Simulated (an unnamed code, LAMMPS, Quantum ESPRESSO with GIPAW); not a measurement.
# Si15F4O28: predicting 19F and 29Si parameters site by site

The model is an amorphous fluorine-doped silica of 47 atoms, Si15F4O28, relaxed by DFT.

```xyz
47
Lattice="8.8577 0.0917 0.1542 0.0917 8.4278 -0.1562 0.1542 -0.1562 8.7356" Properties=species:S:1:pos:R:3 pbc="T T T"
Si    3.8198    5.9682    3.1810
Si    7.8998    8.0073    3.3327
Si    5.5059    1.4897    2.9822
Si    6.3153    6.3712    5.1485
Si    5.8280    7.5766    7.9547
Si    7.6572    3.6135    5.8924
Si    0.7951    1.8144    3.9062
Si    3.4438    8.3372    1.2584
Si    7.7148    6.1224    0.9531
Si    1.1776    2.0913    0.9631
Si    2.2271    6.2446    5.7104
Si    1.0981    4.3905    7.8457
Si    5.3838    3.9896    1.4209
Si    2.5932    0.9006    6.1896
Si    5.2951    2.1205    7.4820
F     1.2791    0.9767    7.1011
F     5.0981    1.3571    4.5147
F     0.6833    6.5486    5.4733
F     8.5262    1.8107    0.7619
O     2.8021    5.4938    4.3772
O     7.2918    7.6192    4.7874
O     3.8181    1.7300    6.8625
O     2.9628    7.7089    5.8925
O     6.3072    2.9300    6.4992
O     4.2373    1.0854    2.0869
O     5.6477    6.6648    6.6086
O     5.2140    6.3467    3.9383
O     8.1125    6.6805    2.4269
O     0.3430    0.2912    3.5329
O     7.1449    4.9762    5.1672
O     2.2523    5.1953    6.9736
O     6.7530    0.5256    2.6933
O     3.1178    7.2329    2.4138
O     6.9776    7.2404    0.0440
O     8.4078    2.6670    4.7897
O     4.8945    3.1829    0.0894
O     1.2032    2.5931    2.5242
O     6.0291    0.7144    7.8177
O     4.1302    4.8537    2.0289
O     2.1459    1.6689    4.8215
O     6.6884    4.8717    1.0539
O     0.2755    5.6097    0.1380
O     4.2729    7.5925    0.0634
O     8.7694    3.9122    7.0420
O     2.0498    0.7045    0.8339
O     5.8775    3.0158    2.6351
O     1.7738    3.1738    8.7210
```

Atoms are numbered through the whole cell, in this order.

```csv
atom,surroundings,further,mean bond (Å),bridge angle (°)
Si1,Q4,O4; next 4 Si,1.635,143
Si2,Q4,O4; next 4 Si,1.622,136
Si3,Q3,FO3; next 3 Si,1.602,140
Si4,Q4,O4; next 4 Si,1.629,145
Si5,Q4,O4; next 4 Si,1.629,144
Si6,Q4,O4; next 4 Si,1.630,160
Si7,Q4,O4; next 4 Si,1.635,141
Si8,Q4,O4; next 4 Si,1.629,143
Si9,Q4,O4; next 4 Si,1.621,148
Si10,Q3,FO3; next 3 Si,1.629,138
Si11,Q3,FO3; next 3 Si,1.629,137
Si12,Q4,O4; next 4 Si,1.638,146
Si13,Q4,O4; next 4 Si,1.630,146
Si14,Q3,FO3; next 3 Si,1.627,148
Si15,Q4,O4; next 4 Si,1.634,155
F16,non-bridging Si-F,-,1.601,-
F17,non-bridging Si-F,-,1.591,-
F18,non-bridging Si-F,-,1.591,-
F19,non-bridging Si-F,-,1.594,-
```

Q: Estimate the NMR parameters of these atoms (PBE; GIPAW shieldings, PAW field gradients).

σ_iso holds no macroscopic shape term. These nuclei have spin ½ and no quadrupolar coupling.

```
atom  σ_iso (ppm)  span (ppm)
 Si1        430.4        31.1
 Si2        423.9        32.9
 Si3        426.1        27.4
 Si4        433.6        16.6
 Si5        433.2        13.1
 Si6        448.8        11.9
 Si7        429.2        25.0
 Si8        432.4        42.5
 Si9        436.8        25.3
Si10        424.7        27.3
Si11        423.8        36.5
Si12        435.0        32.1
Si13        435.7        12.4
Si14        433.5        36.8
Si15        445.3        16.0
 F16        263.1           -
 F17        283.3           -
 F18        270.3           -
 F19        280.6           -
```

The mean 29Si shift (read from the shieldings) (their first shells also differ in F and O) falls with the number of bridging anions, by 8 ppm per bridge from Q3 to Q4, the order on which Qn assignments rest. Over the 11 sites of class Q4, σ_iso rises with the mean bridging angle, by 1.1 ppm for each degree (correlation +1.00). The shares of structural units belong to this one small cell, cooled at 50 K/ps, and are not those of a real glass. The response used a single k-point, (¼, ¼, ¼). In tests on three oxide cells of about 25 atoms that left errors of 1 to 3.5 ppm on Si and Al, under 1 ppm on B, Li and H and 5 to 12 ppm on O (r.m.s., against a shifted 2×2×2 mesh); other nuclei were not tested. Spans missed by up to 10 ppm on Si and Al and by tens of ppm on O, so none are given for anions. gipaw.x counted a few levels as not converged, no more than the empty bands of the run.

Source: calculation with the unnamed code and Quantum ESPRESSO with GIPAW.

Measured cost of this study's runs, whether or not they are used above (PBE, Si15O28F4, 47 atoms), on shared hosts:

| program | run | k-mesh | cutoff | hardware | wall time |
| --- | --- | --- | --- | --- | --- |
| unnamed code | SCF and fields at the nuclei | 2×2×2 | 420 eV | 8 threads of Arm Neoverse N1 | 28 s |

Each time is that of one step. Some steps read the files of earlier runs, which need not all be listed here.

[Logs are printed without paths, hosts, clocks, repeated set-up lines and the standing remarks that a program may print on its own settings, such as how far it seeks lower states.]

[Hosts, paths, dates, database ids (printed as entryN), source tags and the programs' standing remarks are cut or masked in the printed files.]

[Where a shifted k mesh is named, it is that of the shielding runs; field gradients and relaxations by the unnamed code can have run on the unshifted mesh.]

[This study's Quantum ESPRESSO runs used a patched development version (8.0dev).]
